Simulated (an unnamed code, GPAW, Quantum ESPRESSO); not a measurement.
# Simulated XPS, UPS and emission spectra of KBr

What would valence photoemission of KBr look like, and what sets its shape?

Program: unnamed code, Quantum ESPRESSO 7.5 and GPAW 26.7.0. Level of theory: DFT, LDA, plane-wave PAW, default files, scalar-relativistic, in the first sound run; inputs show where later runs differ. Results are calculated unless marked as measured.

Most raw output is cut from this account.

### 1. The structure

It takes space group Fm-3m (No. 225, cubic). The conventional cell has a = 6.600 Å, b = 6.600 Å, c = 6.600 Å, α = 90.00°, β = 90.00°, γ = 90.00°. Nearest to Br lie 6 K at 3.30 Å. Nearest to K lie 6 Br at 3.30 Å. Farther neighbours and most contacts between anions are not listed.

Structure file:

```cif
data_structure
_symmetry_space_group_name_H-M 'P 1'
_symmetry_Int_Tables_number 1
_cell_length_a 4.6669
_cell_length_b 4.6669
_cell_length_c 4.6669
_cell_angle_alpha 60.000
_cell_angle_beta 60.000
_cell_angle_gamma 60.000
_cell_volume 71.87
loop_
_atom_site_label
_atom_site_type_symbol
_atom_site_fract_x
_atom_site_fract_y
_atom_site_fract_z
_atom_site_occupancy
Br1 Br 0.50000 0.50000 0.50000 1
K2 K 0.00000 0.00000 0.00000 1
```

### 2. The base run

The base run gives the projected DOS, from which the spectra are built. The DOS is taken on a denser mesh than the density.

input.yaml

```yaml
crystal:
  lattice:
    - [0.0, 3.3, 3.3]
    - [3.3, 0.0, 3.3]
    - [3.3, 3.3, 0.0]
  atoms:
    - { symbol: Br, position: [0.5, 0.5, 0.5] }
    - { symbol: K, position: [0.0, 0.0, 0.0] }
kpoints:
  mp_grid: { grid: [8, 8, 8] }
  band_path:
    path:
      - [[0.0, 0.0, 0.0], [0.5, 0.0, 0.5], [0.625, 0.25, 0.625]]
      - [[0.375, 0.375, 0.75], [0.0, 0.0, 0.0], [0.5, 0.5, 0.5], [0.5, 0.25, 0.75], [0.5, 0.0, 0.5]]
    npoints: 15
scf:
  occupations: { method: fermi_dirac, width: 0.02 }
  n_extra_bands: 8
hamiltonian:
  xc: lda
  pseudopotentials: { kind: paw }
output:
  forces: true
  stress: true
  dos:
    projected: true
    de: 0.05
    e_range: [-28, 12]
    nscf_kmesh: { grid: [12, 12, 12] }
  fatbands: true
```

Launch:

```bash
> dft run input.yaml --threads 2 --pin off --max-ram 6144MiB --backend cpu --events-out ev --progress --plain --runs-dir out
```

Elapsed: 3.9 s, on 2 threads of Arm Neoverse V1, shared host; peak memory 0.36 GiB; 7.6 s of CPU time.

Numbers from this step:

| Property | Result |
| --- | --- |
| free energy | -4193.5968 eV |
| Fermi energy | 2.818 eV |
| symmetry operations | 48 |
| pressure | -1.644 GPa |
| gap on the k-mesh | 4.030 eV |
| zero of energy | valence-band maximum |
| share of occupied states in no projected shell | 0.0041 of the occupied states in the window |
| gap on the path | 4.030 eV |
| least direct gap on the path | 4.030 eV |
| valence top on path | 0 eV |

Electronic bands along the path, in eV, zero at the valence-band maximum; v1 is the highest filled band, c1 the lowest empty one:

```csv
point,v4,v3,v2,v1,c1
Γ,-11.13,0.00,0.00,0.00,4.03
0.47 of the way,-11.06,-0.71,-0.15,-0.15,5.40
X,-11.17,-0.85,-0.30,-0.30,5.57
0.47 of the way,-11.15,-0.82,-0.40,-0.31,5.75
U,-11.07,-0.73,-0.68,-0.35,6.29
jump to K,-11.07,-0.73,-0.68,-0.35,6.29
0.47 of the way,-10.99,-0.88,-0.29,-0.28,5.96
Γ,-11.13,0.00,0.00,0.00,4.03
0.47 of the way,-11.03,-0.66,-0.17,-0.17,5.20
L,-10.91,-1.25,-0.35,-0.35,6.24
0.47 of the way,-10.98,-1.04,-0.48,-0.37,6.64
W,-11.05,-0.62,-0.62,-0.57,7.10
0.47 of the way,-11.10,-0.78,-0.45,-0.42,6.05
X,-11.17,-0.85,-0.30,-0.30,5.57
```

Of the projections kept (Br s, Br p, K s, K p, not projected), the largest for each band there; the rest of the weight can lie on other orbitals:

```csv
point,v4,v3,v2,v1,c1
Γ,K p 1.00,Br p 0.99,Br p 0.99,Br p 0.99,K s 0.76
X,K p 0.99,Br p 0.97,Br p 0.98,Br p 0.98,not projected 1.00
U,K p 0.92,Br p 0.97,Br p 0.94,Br p 0.98,not projected 0.95
K,K p 0.92,Br p 0.97,Br p 0.94,Br p 0.98,not projected 0.95
Γ,K p 1.00,Br p 0.99,Br p 0.99,Br p 0.99,K s 0.76
L,K p 0.84,Br p 0.83,Br p 0.99,Br p 0.99,not projected 1.00
```

The DOS has structure finer than the step of the table below, so its rows give means over 1 eV, whole bins alone (the curve runs from -14.0 to 10.4 eV). Peaks (eV: height): total -12.4: 11.4, -11.2: 38.2, -0.9: 6.82, -0.4: 14.6; K 3p -11.2: 37.8; Br 4p -0.9: 6.13, -0.4: 14.3; Br 4s -12.4: 9.69, -11.0: 1.32; K 4s -12.4: 0.767, -0.9: 0.565, 7.4: 0.752, 8.2: 0.312.

* holds the states left over by the projection beside any projected weight of its own. Table of DOS by E, zero at the valence-band maximum; means over each step; values in states/eV/cell:

```csv
E (eV),total,K 3p,Br 4p,Br 4s,K 4s,K 4p*
-13,0.309,0.0372,1.8e-4,0.251,0.0207,0
-12,1.69,0.150,8.5e-4,1.43,0.110,0
-11,6.00,5.77,0.0312,0.195,0.00303,0.00110
-10,0,0,0,0,0,0
-9,0,0,0,0,0,0
-8,0,0,0,0,0,0
-7,0,0,0,0,0,0
-6,0,0,0,0,0,0
-5,0,0,0,0,0,0
-4,0,0,0,0,0,0
-3,0,0,0,0,0,0
-2,0,0,0,0,0,0
-1,2.45,0,2.24,0.00825,0.175,0.0367
0,3.55,0,3.48,8.4e-4,0.00637,0.0544
1,0,0,0,0,0,0
2,0,0,0,0,0,0
3,0,0,0,0,0,0
4,0.0231,0,8.4e-4,0.00466,0.0172,4.5e-4
5,0.196,0,0.0159,0.0304,0.141,0.00956
6,1.33,0,0.0485,0.0436,0.372,0.862
7,2.08,0,0.0666,0.0255,0.575,1.41
8,1.61,0,0.0345,0.00305,0.299,1.27
9,4.10,0,0.0236,0.00150,0.0761,4.00
```

This run's widths, added to any smearing of the DOS itself: Gaussian 0.2 eV, Lorentzian 0.1 eV plus 0.08 an eV of depth. The intensity by binding energy, zero at the valence-band maximum; values in % of the maximum within 13 eV:

```csv
binding energy (eV),21.2 eV,100 eV,1486.7 eV,8047.8 eV
-1.0,0.720,0.494,0.828,0.829
-0.5,1.80,0.965,1.92,1.92
0.0,19.8,8.54,19.9,19.9
0.5,71.9,30.5,72.0,72.1
1.0,33.5,14.7,34.1,34.5
1.5,2.87,1.53,3.06,3.08
2.0,0.883,0.711,1.08,1.08
2.5,0.450,0.566,0.661,0.655
3.0,0.276,0.538,0.511,0.501
3.5,0.187,0.556,0.452,0.439
4.0,0.135,0.602,0.436,0.419
4.5,0.103,0.672,0.448,0.425
5.0,0.0805,0.767,0.482,0.452
5.5,0.0648,0.893,0.537,0.496
6.0,0.0533,1.06,0.617,0.561
6.5,0.0447,1.29,0.729,0.652
7.0,0.0380,1.60,0.887,0.778
7.5,0.0327,2.05,1.11,0.956
8.0,0.0284,2.72,1.46,1.21
8.5,0.0249,3.80,1.99,1.60
9.0,0.0220,5.66,2.92,2.25
9.5,0.0196,9.29,4.70,3.41
10.0,0.0176,17.7,8.77,5.91
10.5,-,42.1,20.4,12.5
11.0,-,94.6,45.0,25.9
11.5,-,69.1,34.7,24.9
12.0,-,33.1,22.9,32.0
12.5,-,23.1,22.0,41.8
13.0,-,12.4,11.4,21.1
13.5,-,6.74,5.58,9.45
```

Maxima picked by a test of local sharpness, so broad peaks and shoulders can be missing; peaks within 0.45 eV of a curve's cut are left out. Valence peaks, by row:

```csv
photon energy (eV),binding energy (eV),height (% of the maximum within 13 eV),main shell,its share (%)
21.2,0.8617,42.77,Br 4p,99.86
21.2,0.3617,100,Br 4p,99.98
100,11.11,100,K 3p,97.5
100,0.8617,18.62,Br 4p,95.77
100,0.3617,42.17,Br 4p,99.02
1487,12.31,23.56,Br 4s,65.57
1487,11.11,47.6,K 3p,90.21
1487,0.8617,43.33,Br 4p,98.32
1487,0.3617,100,Br 4p,99.73
8048,12.41,43.1,Br 4s,93.39
8048,11.16,27.67,K 3p,57.88
8048,0.8617,43.8,Br 4p,97.2
8048,0.3617,100,Br 4p,99.66
```

Shapes are the site's partial DOS without matrix elements, which overweights lines from ligand s bands. Intensity against emission energy less the core level's binding energy, zero at the valence-band maximum; read off at these points; values in % of the unpolarised maximum:

```csv
emission energy less the core level's binding energy (eV),Br K-beta valence,Br L3-N1
-13.50,1.17,48.0
-13.00,1.30,75.7
-12.50,1.46,98.9
-12.39,1.50,100.0
-12.00,1.65,89.3
-11.50,1.83,64.4
-11.00,1.98,45.9
-10.50,2.08,31.4
-10.00,2.18,21.0
-9.50,2.32,14.5
-9.00,2.51,10.5
-8.50,2.77,7.95
-8.00,3.09,6.23
-7.50,3.50,5.01
-7.00,4.02,4.11
-6.50,4.67,3.44
-6.00,5.50,2.92
-5.50,6.59,2.51
-5.00,8.02,2.19
-4.50,9.97,1.92
-4.00,12.7,1.71
-3.50,16.6,1.54
-3.00,22.6,1.40
-2.50,31.7,1.31
-2.00,45.9,1.28
-1.50,66.3,1.41
-1.00,88.8,1.71
-0.50,99.9,1.53
0.00,89.0,1.11
0.50,65.7,0.869
1.00,45.0,0.744
```

Sums over each group's atoms; left-over states aren't shared out by site. Site centres, by row:

```csv
group,element,shell,occupied states,centre of occupied part (eV),centre up to the window's top (eV)
Br1,Br,4s,1.885,-12.21,-11.22
Br1,Br,4p,5.751,-0.5735,-0.3133
K2,K,4s,0.3147,-5.776,4.683
K2,K,3p,5.956,-11.16,-11.16
```

Window up to 10.4 eV. Shell moments, by row:

```csv
element,shell,occupied states an atom,centre of occupied part (eV),rms width of occupied part (eV),centre up to the window's top (eV),rms width up to the window's top (eV)
Br,4s,1.885,-12.21,0.9024,-11.22,4.234
Br,4p,5.751,-0.5735,0.8449,-0.3133,1.64
K,4s,0.3147,-5.776,5.677,4.683,5.438
K,3p,5.956,-11.16,0.2382,-11.16,0.2382
K,4p*,0.09218,-0.6394,1.179,8.535,1.509
```

Recipe: projected DOS times atomic cross section and asymmetry factor (unpolarised light, 45° from the beam), occupied states only, Fermi edge at 300 K, a Lorentzian width of 0.1 eV growing by 0.08 eV per eV of binding energy, and a resolution of 0.2 eV. Curves are cut 10 eV under the photon energy, above any shell that the free atom's threshold puts out of reach, or at the lower edge of the window: 10.1 eV at 21.2 eV, 14 eV at 100 eV, 14 eV at 1486.7 eV and 14 eV at 8047.8 eV. A star in tables and legends marks shells that hold the states left over by the projection (0.4 % of the filled ones), a stand-in for orbitals that the files don't project on. Matrix elements of the solid and inelastic losses aren't modelled, nor non-dipole terms, which matter above 3 keV.

Share of each shell in the spectrum's area (%), by photon energy:

```csv
shell,21.2 eV,100 eV,1486.7 eV,8047.8 eV
Br 4s,0.0,8.0,17.8,44.4
Br 4p,99.9,14.1,40.7,40.0
K 3p,0.0,77.7,41.3,15.2
```

Cross sections used, in Mb an electron:

```csv
shell,21.2 eV,100 eV,1486.7 eV,8047.8 eV
Br 4s,-,0.072,0.0013,3.9e-5
Br 4p,3.2,0.032,8.7e-4,9.9e-6
K 3p,-,0.20,8.2e-4,3.4e-6
```

At this level the gap is 4.03 eV on the path.

### 3. The same cell in Quantum ESPRESSO

This step: DFT, LDA, plane waves, ultrasoft GBRV pseudopotentials, scalar-relativistic (Quantum ESPRESSO 7.5).

The main run's cell is run in Quantum ESPRESSO, with other potentials, to see which digits hang on the program.

scf.in

```
&control
  calculation = 'scf'
  prefix = 'pes'
  outdir = './tmp'
  pseudo_dir = './pp'
  tprnfor = .true.
  tstress = .true.
/
&system
  ibrav = 0
  nat = 2
  ntyp = 2
  ecutwfc = 40.0
  ecutrho = 200.0
  occupations = 'smearing'
  nbnd = 16
  smearing = 'fd'
  degauss = 0.00147
/
&electrons
  conv_thr = 2e-09
  mixing_beta = 0.5
  electron_maxstep = 120
/
ATOMIC_SPECIES
Br 79.9040 br_lda_v1.4.uspp.F.UPF
K 39.0983 k_lda_v1.4.uspp.F.UPF
CELL_PARAMETERS angstrom
 0.000000000 3.300000000 3.300000000
 3.300000000 0.000000000 3.300000000
 3.300000000 3.300000000 0.000000000
ATOMIC_POSITIONS crystal
Br 0.500000000 0.500000000 0.500000000
K 0.000000000 0.000000000 0.000000000
K_POINTS automatic
8 8 8 0 0 0
```

Launch:

```bash
> OMP_NUM_THREADS=1 mpirun -n 2 pw.x -nk 2 -in scf.in > scf.out
```

This step gave:

```yaml
free_energy: -1411.9641 eV
fermi_energy: 2.813 eV
pressure: -2.247 GPa
gap_on_the_k_mesh: 4.028 eV
```

At this level the gap is 4.03 eV on the k-mesh of the self-consistent run, which can miss the band edges.

### 4. Quantum ESPRESSO: denser mesh

The levels for the density of states are solved on the fixed potential, without another SCF cycle.

nscf.in, as its differences from scf.in of step 3:

```diff
@@ -1,3 +1,3 @@
 &control
-  calculation = 'scf'
+  calculation = 'nscf'
   prefix = 'pes'
@@ -5,4 +5,3 @@
   pseudo_dir = './pp'
-  tprnfor = .true.
-  tstress = .true.
+  verbosity = 'high'
 /
@@ -23,2 +22,3 @@
   electron_maxstep = 120
+  diago_full_acc = .true.
 /
@@ -35,2 +35,2 @@
 K_POINTS automatic
-8 8 8 0 0 0
+12 12 12 0 0 0
```

Launch:

```bash
> OMP_NUM_THREADS=1 mpirun -n 2 pw.x -nk 2 -in nscf.in > nscf.out
```

Numbers from this step:

- Fermi energy: 2.574 eV

### 5. Projected DOS and spectra

projwfc.x splits the states by atom and shell, which the spectra need, since each shell has its own cross section.

projwfc.in

```
&projwfc
  prefix = 'pes'
  outdir = './tmp'
  filpdos = 'pes'
  ngauss = 0
  degauss = 0.00735
  DeltaE = 0.05
  Emin = -25.43
  Emax = 14.57
/
```

Launch:

```bash
> OMP_NUM_THREADS=1 mpirun -n 2 projwfc.x -nk 2 -in projwfc.in > projwfc.out
```

This step gave:

| Item | Value |
| --- | --- |
| gap from the DOS mesh | 4.029 eV |
| share of occupied states in no projected shell | 0.0031 of the occupied states in the window |

The DOS has structure finer than the step of the table below, so its rows give means over 1 eV, whole bins alone (the curve runs from -14.3 to 10.5 eV). Peaks (eV: height): total -12.4: 7.62, -11.2: 22.4, -0.9: 5.33, -0.4: 12.1; K 3p -11.2: 21.9; Br 4p -0.9: 4.33, -0.4: 11.5; Br 4s -12.4: 5.92, -11.0: 0.761; K 4p -12.5: 0.989, 6.4: 1.20, 7.1: 0.753, 7.5: 0.783.

The DOS by E, zero at the valence-band maximum; means over each step; values in states/eV/cell:

```csv
E (eV),total,K 3p,Br 4p,Br 4s,K 4p,K 4s
-13,0.429,0.0434,1.6e-4,0.316,0.0596,0.0104
-12,1.57,0.133,5.0e-4,1.22,0.179,0.0419
-11,6.00,5.73,0.0302,0.183,0.0543,0.00213
-10,0,0,0,0,0,0
-9,0,0,0,0,0,0
-8,0,0,0,0,0,0
-7,0,0,0,0,0,0
-6,0,0,0,0,0,0
-5,0,0,0,0,0,0
-4,0,0,0,0,0,0
-3,0,0,0,0,0,0
-2,2.9e-5,0,2.3e-5,0,0,5.3e-6
-1,2.59,0,2.17,0.00922,0.236,0.164
0,3.41,0,3.27,0.00149,0.0986,0.0145
1,0,0,0,0,0,0
2,0,0,0,0,0,0
3,0,0,0,0,0,0
4,0.0259,0,9.3e-4,0.00448,0.00238,0.0181
5,0.193,0,0.0163,0.0301,0.0523,0.0890
6,1.34,0,0.0686,0.107,0.580,0.142
7,2.02,0,0.144,0.0692,0.729,0.328
8,1.65,0,0.0827,0.00501,0.256,0.409
9,4.09,0,0.0592,0.0243,0.584,0.413
10,2.57,0,0.0178,0.00554,0.373,0.0640
```

### 6. Quantum ESPRESSO: bands

The bands are solved at chosen points on the fixed potential.

bands.in, as its differences from nscf.in of step 4:

```diff
@@ -1,3 +1,3 @@
 &control
-  calculation = 'nscf'
+  calculation = 'bands'
   prefix = 'pes'
@@ -34,3 +34,12 @@
 K 0.000000000 0.000000000 0.000000000
-K_POINTS automatic
-12 12 12 0 0 0
+K_POINTS crystal
+92
+ 0.00000000 0.00000000 0.00000000 1
+ 0.03333333 0.00000000 0.03333333 1
+ 0.06666667 0.00000000 0.06666667 1
+ 0.10000000 0.00000000 0.10000000 1
+ 0.13333333 0.00000000 0.13333333 1
+ 0.16666667 0.00000000 0.16666667 1
+ ! [... 84 more points ...]
+ 0.50000000 0.01666667 0.51666667 1
+ 0.50000000 0.00000000 0.50000000 1
```

Launch:

```bash
> OMP_NUM_THREADS=1 mpirun -n 2 pw.x -nk 2 -in bands.in > bands.out
```

Numbers from this step:

| Quantity | Value |
| --- | --- |
| gap on the path | 4.029 eV |
| least direct gap on the path | 4.029 eV |
| valence top on path | -2.00e-4 eV |

The electronic bands at the labelled points (eV, zero at the valence-band maximum; v1 is the highest filled band, c1 the lowest empty one):

```csv
point,v4,v3,v2,v1,c1
Γ,-11.12,0.00,0.00,0.00,4.03
0.47 of the way,-11.05,-0.71,-0.15,-0.15,5.40
X,-11.16,-0.85,-0.30,-0.30,5.57
0.47 of the way,-11.14,-0.82,-0.40,-0.31,5.75
U,-11.06,-0.73,-0.68,-0.35,6.30
jump to K,-11.06,-0.73,-0.68,-0.35,6.30
0.47 of the way,-10.98,-0.88,-0.29,-0.28,5.96
Γ,-11.12,0.00,0.00,0.00,4.03
0.47 of the way,-11.02,-0.66,-0.17,-0.17,5.20
L,-10.90,-1.25,-0.35,-0.35,6.24
0.47 of the way,-10.97,-1.05,-0.48,-0.37,6.65
W,-11.04,-0.62,-0.62,-0.57,7.10
0.47 of the way,-11.09,-0.78,-0.45,-0.42,6.05
X,-11.16,-0.85,-0.30,-0.30,5.57
```

The path shows a direct gap of 4.03 eV (valence top at Γ, conduction bottom at Γ).

### 7. The same cell in GPAW

This step: DFT, LDA, PAW datasets of GPAW, plane waves, scalar-relativistic (GPAW 26.7.0).

GPAW, with its own PAW datasets and plane waves, is a further check on the main run's cell.

run.py

```python
import json
import numpy as np
from ase import Atoms
from ase.parallel import paropen
from gpaw import GPAW, PW, FermiDirac, Mixer, MixerDif, setup_paths

atoms = Atoms(['Br', 'K'],
              cell=[[0.0, 3.3, 3.3], [3.3, 0.0, 3.3], [3.3, 3.3, 0.0]],
              scaled_positions=[[0.5, 0.5, 0.5], [0.0, 0.0, 0.0]],
              pbc=(True, True, True))
params = dict(mode=PW(420),
              xc='LDA',
              kpts={'size': (8, 8, 8), 'gamma': True},
              occupations=FermiDirac(0.02),
              nbands=-8,
              maxiter=200,
              txt='gs.txt')
atoms.calc = calc = GPAW(**params)
atoms.get_potential_energy()
ef = calc.get_fermi_level()
nk, ns = len(calc.get_ibz_k_points()), calc.get_number_of_spins()
out = dict(free=atoms.get_potential_energy(force_consistent=True), ef=ef, nel=calc.get_number_of_electrons(), cell=atoms.cell[:], frac=atoms.get_scaled_positions(wrap=False),
           eig=[[calc.get_eigenvalues(k, s) for k in range(nk)] for s in range(ns)], forces=atoms.get_forces(apply_constraint=False))
dense = calc.fixed_density(kpts={'size': (10, 10, 10), 'gamma': True}, txt='dos.txt')
out['eig_dense'] = [[dense.get_eigenvalues(k, s) for k in range(len(dense.get_ibz_k_points()))] for s in range(ns)]
dos = dense.dos(shift_fermi_level=False)
e = ef + np.arange(-28, 12, 0.05)
out['e'], out['dos'] = e - ef, dos.raw_dos(e, width=0.1)
kpts = [[0.0, 0.0, 0.0], [0.033333, 0.0, 0.033333], [0.066667, 0.0, 0.066667], [0.1, 0.0, 0.1], ..., [0.5, 0.0, 0.5]]  # list cut here
bands = calc.fixed_density(kpts=kpts, symmetry='off', txt='bands.txt', convergence={'bands': -2})
out['band_e'] = [[bands.get_eigenvalues(k, s) for k in range(len(kpts))] for s in range(ns)]
with paropen('out.json', 'w') as f:
    json.dump(out, f, default=lambda a: a.tolist())
```

Launch:

```bash
> OMP_NUM_THREADS=1 mpirun -n 2 gpaw python run.py > run.log
```

Numbers from this step:

```yaml
free_energy: -6.963 eV
fermi_energy: 1.256 eV
gap_on_the_path: 4.037 eV
least_direct_gap_on_the_path: 4.037 eV
valence_top_on_path: 0 eV
gap_from_the_dos_mesh: 4.037 eV
```

The electronic bands at the labelled points (eV, zero at the valence-band maximum; v1 is the highest filled band, c1 the lowest empty one):

```csv
point,v4,v3,v2,v1,c1
Γ,-11.14,0.00,0.00,0.00,4.04
0.47 of the way,-11.07,-0.71,-0.15,-0.15,5.41
X,-11.18,-0.85,-0.30,-0.30,5.57
0.47 of the way,-11.15,-0.83,-0.40,-0.31,5.75
U,-11.08,-0.73,-0.68,-0.34,6.30
jump to K,-11.08,-0.73,-0.68,-0.34,6.30
0.47 of the way,-11.00,-0.88,-0.29,-0.28,5.96
Γ,-11.14,0.00,0.00,0.00,4.04
0.47 of the way,-11.04,-0.66,-0.16,-0.16,5.20
L,-10.92,-1.25,-0.35,-0.35,6.24
0.47 of the way,-10.99,-1.04,-0.48,-0.37,6.64
W,-11.06,-0.62,-0.62,-0.56,7.10
0.47 of the way,-11.11,-0.78,-0.45,-0.42,6.05
X,-11.18,-0.85,-0.30,-0.30,5.57
```

The DOS has structure finer than the step of the table below, so its rows give means over 0.5 eV, whole bins alone (the curve runs from -13.7 to 7.99 eV). Peaks (eV: height): -12.41: 9.14, -11.11: 21.8, -0.91: 5.42, -0.31: 11.9, 6.89: 2.69.

The DOS by E, zero at the valence-band maximum; means over each step:

E (eV), DOS (states/eV/cell) and a bar:
```
    -13.0        0.0 
    -12.5        3.6 ###########
    -12.0        0.4 #
    -11.5        1.8 #####
    -11.0       10.2 ##############################
    -10.5        0.0 
    -10.0        0.0 
     -9.5        0.0 
     -9.0        0.0 
     -8.5        0.0 
     -8.0        0.0 
     -7.5        0.0 
     -7.0        0.0 
     -6.5        0.0 
     -6.0        0.0 
     -5.5        0.0 
     -5.0        0.0 
     -4.5        0.0 
     -4.0        0.0 
     -3.5        0.0 
     -3.0        0.0 
     -2.5        0.0 
     -2.0        0.0 
     -1.5        0.1 
     -1.0        3.1 #########
     -0.5        6.6 ####################
      0.0        2.2 ######
      0.5        0.0 
      1.0        0.0 
      1.5        0.0 
      2.0        0.0 
      2.5        0.0 
      3.0        0.0 
      3.5        0.0 
      4.0        0.0 
      4.5        0.1 
      5.0        0.2 #
      5.5        0.5 #
      6.0        1.3 ####
      6.5        2.1 ######
      7.0        1.9 ######
      7.5        1.9 #####
```

(Part 1 of 2 ends here.)

[Logs are printed without paths, hosts, clocks, repeated set-up lines and the standing remarks that a program may print on its own settings, such as how far it seeks lower states.]

[Hosts, paths, dates, database ids (printed as entryN), source tags and the programs' standing remarks are cut or masked in the printed files.]

[Maps of the electrostatic potential energy from the unnamed code leave out the sawtooth potential of an applied field or a dipole correction, so their vacuum need not be flat; work functions include it.]

[Peak lists hold at most the 14 tallest peaks of each spectrum; further lines can be left out.]
